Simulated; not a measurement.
```
! title: How settings change the result for 1T-MgBr2 antidot lattice, bare edges (29 atoms)
! method: Kohn-Sham DFT, PBE, PAW (set soft_2), plane waves (and 3 further levels or steps)
! program: unnamed code
! settings of one run: cutoff 420 eV, 1×1×1 k-mesh, Gaussian occupations, smearing width 0.05 eV, threads 4, repeats 1×1×1
! cost: 7 runs, 10 min in all on 4 threads of Arm Neoverse V1, shared host (the runs of this entry)
! notes: One k-point samples the zone, so gaps and level spacings can miss the band edges. The program’s warnings: xc potential rough in thin density. At 29 atoms the run with support functions high takes roughly 23 times the time of plane waves (whose run also made extra analyses, so the like-for-like ratio is larger), in 30 SCF cycles against 20. In the reference run: 2 levels are partly filled by over 2 % (at Γ alone), and the list of levels jumps by 3.1 eV between -3.92 and -0.82 eV: the Fermi level sits among few, sparse states, as at a band edge, among defect levels or in a metal whose levels bunch into shells on a coarse mesh. [rest of the remark cut]
! free energy per atom: -2458.3927 eV/atom
! r.m.s. force component: 0.1815 eV/Å
! potential in mid-vacuum, over the Fermi level: 3.434 eV
! wall time of the 7 DFT runs: 10 min
CELL_PARAMETERS angstrom
11.46000 0.00000 0.00000
0.00000 13.23287 0.00000
0.00000 0.00000 15.00000
ATOMIC_POSITIONS crystal
Mg 0.00099 0.99934 0.49995
Br 0.00094 0.16786 0.60024
Br 0.16448 0.08380 0.39967
Mg 0.16464 0.25159 0.50130
Br 0.00092 0.33548 0.39893
Mg 0.00256 0.49949 0.50012
Br 0.99962 0.66631 0.60082
Mg 0.16444 0.74913 0.49952
Br 0.16690 0.91644 0.60168
Br 0.00126 0.83127 0.40117
Mg 0.33321 0.99630 0.50123
Br 0.33166 0.16834 0.60006
Br 0.49829 0.08167 0.39925
Mg 0.50258 0.25054 0.49932
Mg 0.49880 0.75238 0.50058
Br 0.50042 0.91729 0.60003
Br 0.33505 0.83403 0.40078
Mg 0.66839 0.99964 0.50042
Br 0.66434 0.16438 0.60112
Br 0.83228 0.08152 0.39777
Mg 0.83307 0.24844 0.49994
Br 0.83187 0.41541 0.59927
Br 0.66763 0.33233 0.39999
Mg 0.66729 0.49989 0.50036
Br 0.66522 0.66454 0.60056
Br 0.83375 0.58347 0.40229
Mg 0.83251 0.74827 0.50076
Br 0.83309 0.91723 0.60049
Br 0.66481 0.83273 0.40166
```

[Logs are printed without paths, hosts, clocks, repeated set-up lines and the standing remarks that a program may print on its own settings, such as how far it seeks lower states.]

[Hosts, paths, dates, database ids (printed as entryN), source tags and the programs' standing remarks are cut or masked in the printed files.]
